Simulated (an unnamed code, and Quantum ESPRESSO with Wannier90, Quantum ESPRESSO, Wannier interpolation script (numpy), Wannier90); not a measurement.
**1 ML Fe on Ta(001), 1 substrate layers in the unnamed code and in Quantum ESPRESSO with Wannier90**

Aim: run one cell of 1 ML Fe on Ta(001), 1 substrate layers through two programs and see how far the Hall conductivities agree.

Program: unnamed code, and Quantum ESPRESSO with Wannier90. Level of theory: PBE, plane waves, spinors with spin–orbit coupling; Wannier interpolation. Results are calculated unless marked as measured.

### Step 1. The structure

The cell holds 2 atoms: 1 Ta and 1 Fe. Cell: a = 3.303 Å, b = 3.303 Å, c = 15.335 Å, α = 90.0°, β = 90.0°, γ = 90.0°. pseudomorphic film on a typed substrate lattice, hard-sphere layer spacings, unrelaxed, 14 A of vacuum. Vacuum lies along c.

Structure file:

```cif
data_structure
_symmetry_space_group_name_H-M 'P 1'
_symmetry_Int_Tables_number 1
_cell_length_a 3.3026
_cell_length_b 3.3026
_cell_length_c 15.3353
_cell_angle_alpha 90.000
_cell_angle_beta 90.000
_cell_angle_gamma 90.000
_cell_volume 167.26
loop_
_atom_site_label
_atom_site_type_symbol
_atom_site_fract_x
_atom_site_fract_y
_atom_site_fract_z
_atom_site_occupancy
Ta1 Ta 0.00000 0.00000 0.45646 1
Fe2 Fe 0.50000 0.50000 0.54354 1
```

 

### Step 2. Self-consistent run, the unnamed code

Anomalous and spin Hall currents need spin–orbit coupling here, so the states are spinors from the start. The run fixes the density and the energy scale for the windows of the Wannier step. With the coupling on, the direction of the moments lowers the symmetry and decides which components may be finite. A path through the zone is solved too, as a test for the model.

Starting order: parallel moments, majority spin along (0.00, 0.00, 1.00).

The input, input.yaml:

```yaml
crystal:
  lattice:
    - [3.30256, 0.0, 0.0]
    - [0.0, 3.30256, 0.0]
    - [0.0, 0.0, 15.33526]
  atoms:
    - { symbol: Ta, position: [0.0, 0.0, 0.456464] }
    - { symbol: Fe, position: [0.5, 0.5, 0.543536], spin: 2.8, spin_axis: [0.0, 0.0, 1.0] }
kpoints:
  mp_grid: { grid: [6, 6, 1] }
  band_path:
    path: [[0.0, 0.0, 0.0], [0.0, 0.5, 0.0], [0.5, 0.5, 0.0], [0.0, 0.0, 0.0]]
    npoints: 15
scf:
  occupations: { method: gaussian, width: 0.15 }
  n_extra_bands: 25
  max_iter: 120
hamiltonian:
  xc: pbe
  pseudopotentials: { kind: nc_fr }
magnetization:
  noncollinear: true
  spin_orbit: true
basis:
  ecutwfc: 980.0
  xc_grid: 4
output:
  write_bands: true
  eigenvalues: true
checkpoint:
  write: ck
```

Started as:

```sh
dft run input.yaml --threads 2 --pin off --max-ram 6144MiB --backend cpu --events-out ev --progress --plain --runs-dir out
```

Numbers of over 12 decimals in the logs are rounded to 6 here.

The program printed:

```text
Warning: basis.ecutwfc = 980 eV is below the records' recommended 1224.512381 eV, and the density's cutoff is lower with it unless basis.ecutrho_ratio is high enough to keep the records' density cutoff: compare with a run at a higher cutoff
scf.n_extra_bands = 25 over 29 filled bands (N_el = 29.0): the run solves 54 bands
Engine: dft, aarch64-unknown-linux-gnu
Pseudopotentials: kind: nc_fr
[...]
k-point 0: bands = [... 25 lower, -1.1355, -0.2880, -0.2322, -0.1443, 0.0200, 0.1723, 0.4217, 0.7898, ... 21 higher]
  k-point 1: bands = [... 25 lower, -0.7515, -0.4797, -0.4210, -0.1169, 0.0561, 0.1817, 0.4055, 0.8756, ... 21 higher]
  k-point 2: bands = [... 25 lower, -0.8038, -0.8005, -0.5393, -0.3095, 0.2676, 0.4064, 0.6718, 1.3986, ... 21 higher]
  k-point 9: bands = [... 25 lower, -1.2428, -0.3739, -0.2405, 0.1795, 0.2878, 1.0638, 1.3944, 1.5062, ... 21 higher]
[key lines of the parts left out:]
SCF converged after 27 iterations
Magnetization: |M| = 1.6230 μB,  M = (-0.0000, +0.0000, +1.6230) μB
Free energy (F): -5181.358093 eV
Fermi energy:    0.052488 eV
```

Run time: 5.1 min. Hardware: 2 threads of Arm Neoverse V2, shared host; peak memory 2.2 GiB.

Numbers from this step:

| Quantity | Value |
| --- | --- |
| Fermi energy | 0.05249 eV |
| magnetization | 1.623 μB |

The run ends ferrimagnetic, in the typed pattern.

The cutoff lies under the one recommended for these potentials, to save time; total energies need not be converged at it.

### Step 3. Wannier functions

The dense sums are done on a tight-binding model made from this coarse mesh. The frozen window covers the Fermi energy, where the model has to be best; the outer window reaches high to give the trial orbitals states to project on.

Trial orbitals: Ta 6s, Ta 6p, Ta 5d, Fe 4s, Fe 4p and Fe 3d (36 spinor functions). The windows are counted from the Fermi energy of the run before: outer to 38.0 eV above it, frozen to 3.0 eV.

input.yaml, the sections that differ from step 2:

```yaml
kpoints:
  mp_grid: { grid: [6, 6, 1] }
checkpoint:
  read: ck
  post_process_only: true
output:
  wannier:
    kmesh: [4, 4, 1]
    projections:
      - { species: Ta, l: s, shell: 6 }
      - { species: Ta, l: p, shell: 6 }
      - { species: Ta, l: d, shell: 5 }
      - { species: Fe, l: s, shell: 4 }
      - { species: Fe, l: p, shell: 4 }
      - { species: Fe, l: d, shell: 3 }
    seedname: w
    disentanglement: { window: [-6.12, 38.05], frozen_window: [-6.12, 3.05] }
# crystal, scf, hamiltonian, magnetization, basis: as in step 2
```

The program printed:

```text
[...]
Ta: the file doesn't list 6p, so it is added from the neutral free atom
Fe: the file doesn't list 4p, so it is added from the neutral free atom
[...]
Crystal: 2 atoms, lattice volume = 167.260 Å³
Basis set: ecut = 980 eV, 11691 PW (Γ), exchange–correlation on 144×144×640 points (64 copies of the dense FFT grid, shifted against one another)
[...]
--- Band table (eV; the first three rows and the last of 10) ---
  k-point 0: bands = [... 25 lower, -1.1355, -0.2880, -0.2322, -0.1443, 0.0200, 0.1723, 0.4217, 0.7898, ... 21 higher]
  k-point 1: bands = [... 25 lower, -0.7515, -0.4797, -0.4210, -0.1169, 0.0561, 0.1817, 0.4055, 0.8756, ... 21 higher]
  k-point 2: bands = [... 25 lower, -0.8038, -0.8005, -0.5393, -0.3095, 0.2676, 0.4064, 0.6718, 1.3986, ... 21 higher]
  k-point 9: bands = [... 25 lower, -1.2428, -0.3739, -0.2405, 0.1795, 0.2878, 1.0638, 1.3944, 1.5062, ... 21 higher]
[key lines of the parts left out:]
Magnetization: |M| = 1.6230 μB,  M = (-0.0000, +0.0000, +1.6230) μB
Free energy (F): -5181.358093 eV
Fermi energy:    0.052488 eV
```

Wall time 9 min (2 threads); peak memory 3.6 GiB; 18 min of CPU time.

The run warns that some states missed the solver's threshold; the test on the path below shows whether that reached the model.

The run wrote the overlaps, projections and energies for the next step.

### Step 4. Sums over the zone

The Berry curvature peaks sharply where spin–orbit coupling splits states near the Fermi energy, so the sum is repeated on finer meshes, and a temperature smooths the occupation step.

A script picks the subspace from the projections, lowers the spread by a short descent, and takes spin and orbital operators from the orthonormalised projections. Pairs of states closer than 0.02 eV are damped in the spin and orbital sums (the key broadening serves the optics alone). Meshes are rounded to multiples of the Wannier mesh, and the results are averaged over the point group, which imposes its zeros and equalities. The tops of the windows are set anew from the energies on the Wannier mesh. The cell holds 15.3 Å along the normal, vacuum included. Logs give S/cm of that cell; tables and results give the sheet's conductance, and components with a current or field along the normal have no meaning. The axis is that of the majority spin, which the programs print as a positive magnetization.

The input, berry.in:

```
seed = w
model = projections
fermi_energy = 0.05249
temperature = 300
threads = 2
electrons = 13
moments = -0.000 -0.000 -0.587  0.000 0.000 2.466
meshes = 48 48 1  104 104 1  160 160 1
reduce_mesh = true
outer_window = -6.12 38.04
frozen_window = -6.12 3.05
subspace_iterations = 15
spread_steps = 150
start = atomic
broadening = 0.1
plane = -0.5 -0.5 -0.0  1 0 0  0 1 0
plane_points = 61
node_window = 0.2
node_mesh = 14
tight_binding_limit = true
bands_file = bands.tsv
path = 0 0 0  0 0.5 0  0.5 0.5 0  0 0 0
check_window = 1.5
```

Started as:

```sh
python berry.py berry.in
```

The program printed:

```text
Wannier interpolation of Berry-phase quantities

 bands 225, functions 36, k-points 16 (4 4 1), neighbours 6
 states in the outer window: 174 to 208; frozen: 21 to 24
 subspace: Omega_I = 32.5647 A^2 after 15 iterations; least singular value of the projections 1.14e-01; spread descent 44 steps; share on the trial orbitals 0.9551
 total spread 45.8693 A^2
   n      centre (A)                     spread (A^2)
   1    0.0000    0.0000    7.8638     1.2089
   2    0.0000    0.0000    7.8656     1.1985
   3    0.0000    0.0000    5.6594     1.8091
   4    0.0000    0.0000    5.6804     1.7344
   5    0.0000    0.0000    6.3939     1.9818
   6    0.0000    0.0000    6.4005     1.9653
[...]
sums are averaged over 8 operations of the point group (4 with time reversal)
 Fermi level of the model for 13 electrons at 300 K: 0.0446 eV (-8 meV from the typed one)

 bands on the path within 1.5 eV of the Fermi level: miss against the run's own, r.m.s. 22.7 meV, largest 108 meV (866 levels)
 model ready after 7 s

 anomalous Hall conductivity at the Fermi level (S/cm)
   mesh            T = 0: yz          zx          xy    |  T: yz          zx          xy       seconds   points summed
   48   48    1          0.0         0.0        33.1  |         0.0         0.0       -32.6       2.7      2304
  104  104    1          0.0         0.0         9.2  |         0.0         0.0       -36.2       2.0      1680
  160  160    1          0.0         0.0         3.7  |         0.0         0.0       -37.7       4.3      3696
 mesh 48 48 1: spin Hall z:xy x:yz y:zx     -61.7     -12.4     -51.4; orbital     916.6     -61.4     624.4; Nernst   0.000   0.000  -2.550
 mesh 104 104 1: spin Hall z:xy x:yz y:zx     -61.8     -12.4     -49.7; orbital     916.3     -61.6     624.3; Nernst   0.000   0.000  -2.494
 mesh 160 160 1: spin Hall z:xy x:yz y:zx     -61.9     -12.4     -49.7; orbital     916.4     -61.6     623.9; Nernst   0.000   0.000  -2.507
 without the off-diagonal position elements, mesh 104 104 1, at T:         0.0         0.0       -36.0
 largest part removed by the averaging on the shifted mesh 48 48 1 (noise of model and mesh): ahc 0, shc 8, ohc 7

 at the Fermi level, T = 300 K: states below 13.000, density of states 3.739 /eV a cell
 anomalous Nernst conductivity yz zx xy (A/(m K)):     0.000     0.000    -2.507
 plasma energies xx yy zz (eV):    1.827    1.827    0.000
 spin moment of the model (muB):    0.000    0.000    1.712
 orbital moment about the atoms (muB):   0.0000   0.0000   0.2513
 spin Hall conductivity ((hbar/e) S/cm); rows current, columns field
   x         0.0        0.0        0.0
             0.0        0.0      -12.4
             0.0       49.7        0.0
   y         0.0        0.0       12.4
             0.0        0.0        0.0
           -49.7        0.0        0.0
   z         0.0      -61.9        0.0
            61.9        0.0        0.0
             0.0        0.0        0.0
 orbital (atom-centred) Hall conductivity ((hbar/e) S/cm); rows current, columns field
   x         0.0        0.0        0.0
             0.0        0.0      -61.6
             0.0     -623.9        0.0
   y         0.0        0.0       61.6
             0.0        0.0        0.0
           623.9        0.0        0.0
   z         0.0      916.4        0.0
          -916.4        0.0        0.0
             0.0        0.0        0.0
 Berry curvature dipole D_ab:   0.0000   0.0013   0.0000  -0.0013   0.0000   0.0000   0.0000   0.0000   0.0000

[...]
curvature map on 61 x 61 points: largest |Omega| x y z (A^2)        6.8        6.8       75.8

 touching points of neighbouring bands within 0.2 eV: 0 found (1 s; the search isn't exhaustive)
    k (fractional)              lower band  E-EF (eV)  Chern number

 done after 21 s
```

The job ended after 21 s (2 threads; peak memory 0.41 GiB).

The model follows the run's bands within 1.5 eV of the Fermi energy to 23 meV r.m.s. and 108 meV at worst, inside the 50 and 400 meV that were set as limits.

On the meshes from coarse to fine the Hall conductance at 300 K reads -0.129, -0.143 and -0.149 e²/h. The last step changes it by about 4 %.

On the meshes from coarse to fine the spin Hall component z:xy at 300 K reads -0.244, -0.245 and -0.245 (hbar/e) e²/h. The last step changes it by under 1 %, so at the Fermi energy the sum has settled for this model.

T = 300 K, mesh [160, 160, 1]. The anomalous Hall conductivity, xy by shift of the Fermi energy, zero at the neutral filling:

```tsv
shift of the Fermi energy (eV)	anomalous Hall conductivity, xy (e²/h)
-1.50	0.454
-1.40	0.172
-1.35	-0.144
-1.25	-1.13
-1.20	-1.47
-1.10	-0.67
-1.00	-0.188
-0.95	0.355
-0.85	0.893
-0.75	-0.139
-0.70	0.339
-0.60	0.439
-0.55	-0.257
-0.45	-0.35
-0.35	-0.564
-0.30	-1.29
-0.20	-0.53
-0.10	-2.30
-0.05	-1.08
0.00	-0.149
0.05	0.356
0.10	0.546
0.20	-0.274
0.30	0.363
0.35	1.21
0.45	3.71
0.55	4.39
0.60	2.41
0.70	0.45
0.75	0.326
0.85	0.307
0.95	1.92
1.00	2.36
1.10	2.41
1.20	3.13
1.25	3.01
1.35	1.27
1.40	0.509
1.50	-0.867
```

T = 300 K, mesh [160, 160, 1]. The spin Hall conductivity, z:xy by shift of the Fermi energy, zero at the neutral filling:

```tsv
shift of the Fermi energy (eV)	spin Hall conductivity, z:xy ((hbar/e) e²/h)
-1.50	0.234
-1.40	0.254
-1.30	0.602
-1.20	0.716
-1.10	0.153
-1.00	0.108
-0.90	0.773
-0.80	0.362
-0.65	0.191
-0.55	-0.416
-0.45	-0.412
-0.35	-0.278
-0.25	-0.345
-0.15	-0.507
-0.05	-0.11
0.00	-0.245
0.05	-0.391
0.15	-0.863
0.25	-1.61
0.35	-1.78
0.45	-1.53
0.55	-0.846
0.65	-0.04
0.80	0.217
0.90	-0.12
1.00	-0.354
1.10	-0.412
1.20	-0.458
1.30	0.141
1.40	0.152
1.50	0.43
```

### Step 5. The state with spin–orbit coupling, Quantum ESPRESSO

The second program starts from the same cell and the same pattern of moments (typed as fractions of the valence charge, somewhat larger).

Starting order: parallel moments, majority spin along (0.00, 0.00, 1.00).

The input, scf.in:

```
&control
  calculation = 'scf', prefix = 'w', outdir = './tmp', pseudo_dir = './pseudo'
/
&system
  ibrav = 0, nat = 2, ntyp = 2
  ecutwfc = 92
  occupations = 'smearing', smearing = 'fd', degauss = 0.003675
  nbnd = 55
  noncolin = .true., lspinorb = .true.
  starting_magnetization(2) = 0.262, angle1(2) = 0.0000, angle2(2) = 0.0000
/
&electrons
  conv_thr = 1e-09, mixing_beta = 0.7, mixing_mode = 'plain', electron_maxstep = 100
/
CELL_PARAMETERS angstrom
 3.30256000 0.00000000 0.00000000
 0.00000000 3.30256000 0.00000000
 0.00000000 0.00000000 15.33526000
ATOMIC_SPECIES
 Ta 1.0 Ta.upf
 Fe 1.0 Fe.upf
ATOMIC_POSITIONS crystal
 Ta 0.00000000 0.00000000 0.45646400
 Fe 0.50000000 0.50000000 0.54353600
K_POINTS automatic
 6 6 1 0 0 0
```

Started as:

```sh
OMP_NUM_THREADS=1 mpirun -n 2 pw.x -nk 2 -in scf.in > scf.out
```

The program printed:

```text
[excerpt: banner, timings and solver notes left out]
Program PWSCF v.7.5 starts
     bravais-lattice index     =            0
     lattice parameter (alat)  =       6.2409  a.u.
     unit-cell volume          =    1128.7277 (a.u.)^3
     number of atoms/cell      =            2
     number of atomic types    =            2
     number of electrons       =        29.00
     number of Kohn-Sham states=           55
[...]
Called by *egterg:
     Called by h_psi:
     General routines
     Parallel routines
=------------------------------------------------------------------------------=
   JOB DONE.
=------------------------------------------------------------------------------=
=------------------------------------------------------------------------------=
   JOB DONE.
=------------------------------------------------------------------------------=
[key lines of the parts left out:]
total magnetization       =    -0.00     0.00     1.62 Bohr mag/cell
!    total energy              =    -380.83523018 Ry
the Fermi energy is     0.0557 ev
convergence has been achieved in  47 iterations
```

Hardware: 2 MPI ranks.

Numbers from this step:

| Item | Value |
| --- | --- |
| Fermi energy | 0.0557 eV |
| magnetization | 0, 0, 1.62 μB |
| absolute magnetization | 4.01 μB |

The run ends ferrimagnetic, in the typed pattern.

### Step 6. Non-self-consistent run

This interface needs every point of a uniform mesh, without symmetry, and many empty states for the outer window.

The input, nscf.in:

```
&control
  calculation = 'nscf', prefix = 'w', outdir = './tmp', pseudo_dir = './pseudo', verbosity = 'low'
/
&system
  ibrav = 0, nat = 2, ntyp = 2
  ecutwfc = 92
  occupations = 'smearing', smearing = 'fd', degauss = 0.003675
  nbnd = 176
  noncolin = .true., lspinorb = .true.
  starting_magnetization(2) = 0.262, angle1(2) = 0.0000, angle2(2) = 0.0000
  nosym = .true., noinv = .true.
/
&electrons
  conv_thr = 1e-09, mixing_beta = 0.7, mixing_mode = 'plain', electron_maxstep = 100, diago_full_acc = .true.
/
CELL_PARAMETERS angstrom
 3.30256000 0.00000000 0.00000000
 0.00000000 3.30256000 0.00000000
 0.00000000 0.00000000 15.33526000
ATOMIC_SPECIES
 Ta 1.0 Ta.upf
 Fe 1.0 Fe.upf
ATOMIC_POSITIONS crystal
 Ta 0.00000000 0.00000000 0.45646400
 Fe 0.50000000 0.50000000 0.54353600
K_POINTS crystal
16
 0.0000000000 0.0000000000 0.0000000000 0.06250000
 0.0000000000 0.2500000000 0.0000000000 0.06250000
 0.0000000000 0.5000000000 0.0000000000 0.06250000
 ... (the rest of the uniform mesh)
```

Started as:

```sh
OMP_NUM_THREADS=1 mpirun -n 2 pw.x -nk 2 -in nscf.in > nscf.out
```

The program printed:

```text
[excerpt: banner, timings and solver notes left out]
[banner, memory and clock lines left out]
     bravais-lattice index     =            0
     lattice parameter (alat)  =       6.2409  a.u.
     unit-cell volume          =    1128.7277 (a.u.)^3
     number of atoms/cell      =            2
     number of atomic types    =            2
     number of electrons       =        29.00
     number of Kohn-Sham states=          176
     kinetic-energy cutoff     =      92.0000  Ry
     charge density cutoff     =     368.0000  Ry
[...]
26.6970  26.7452  26.9617  27.1429  27.2785  27.3460  27.4456  27.4505
    27.7080  27.7400  28.4031  28.4060  28.5341  28.7618  28.7756  28.8616
    28.8980  29.0440  29.6452  29.6684  29.9190  29.9586  29.9815  30.0839
    30.9102  30.9759  31.2248  31.2617  31.5479  31.6370  31.8500  31.9239
    32.0393  32.0918  32.1427  32.1518  32.3729  32.3921  32.7784  32.9646
     the Fermi energy is     0.0595 ev
     (compare with:     0.0557 eV, computed in scf)
     XML data file, pseudopotentials, collected wavefunctions
```

### Step 7. Overlaps, projections and spin matrices

Overlaps between neighbouring points give spreads and the position operator; the spin matrices serve the spin current.

The input, pw2wan.in:

```
&inputpp
  outdir = './tmp', prefix = 'w', seedname = 'w'
  write_mmn = .true., write_amn = .true., write_spn = .true., spn_formatted = .true.
/
```

Started as:

```sh
OMP_NUM_THREADS=1 mpirun -n 2 pw2wannier90.x -in pw2wan.in > pw2wannier90.out
```

The program printed:

```text
[excerpt: banner, timings and solver notes left out]
[banner, memory and clock lines left out]
     Reading nscf_save data
     ./tmp/w.save/
     IMPORTANT: XC functional enforced from input :
     Exchange-correlation= PBE
                           (   1   4   3   4   0   0   0)
     Any further DFT definition will be discarded
     Please, verify this is what you really want
     Reading collected, re-writing distributed wavefunctions
      Spin CASE ( non-collinear )
  Wannier mode is: standalone
  -----------------
  *** Reading nnkp
  -----------------
[...]
0.000000    0.000000    2.119547  1  1  1    1.000000
[... cut ...]
  *** Compute  A projections
  Number of local k points =       16
  AMN calculated
  ---------------
  *** Compute  M
  ---------------
  Number of local k points =       16
  MMN calculated
  ------------------
  *** Compute  Spin
  ------------------
  Number of local k points =       16
  SPIN calculated
  *** Orbital terms are not computed
  *** SHC terms are not computed
  ----------------
  *** Write bands
  ----------------
  *** Plot info is not printed
  *** Parity info is not printed
  ------------
  *** Stop pp
  ------------
     Internal routines:
     Internal routines:
```

Hardware: 2 MPI ranks.

[end of part 1 of 2]

[Logs and program files are shortened in this print: banners, set-up blocks, solver, clock and traceback lines can be left out without a mark of their own.]

[Logs are printed without paths, hosts, clocks, repeated set-up lines and the standing remarks that a program may print on its own settings, such as how far it seeks lower states.]

[Hosts, paths, dates, database ids (printed as entryN), source tags and the programs' standing remarks are cut or masked in the printed files.]

[Where a cell is said to come from a database of computed structures, the database is the Materials Project.]

[Lattice constants of own cells that a recipe calls measured were typed without a cited source.]
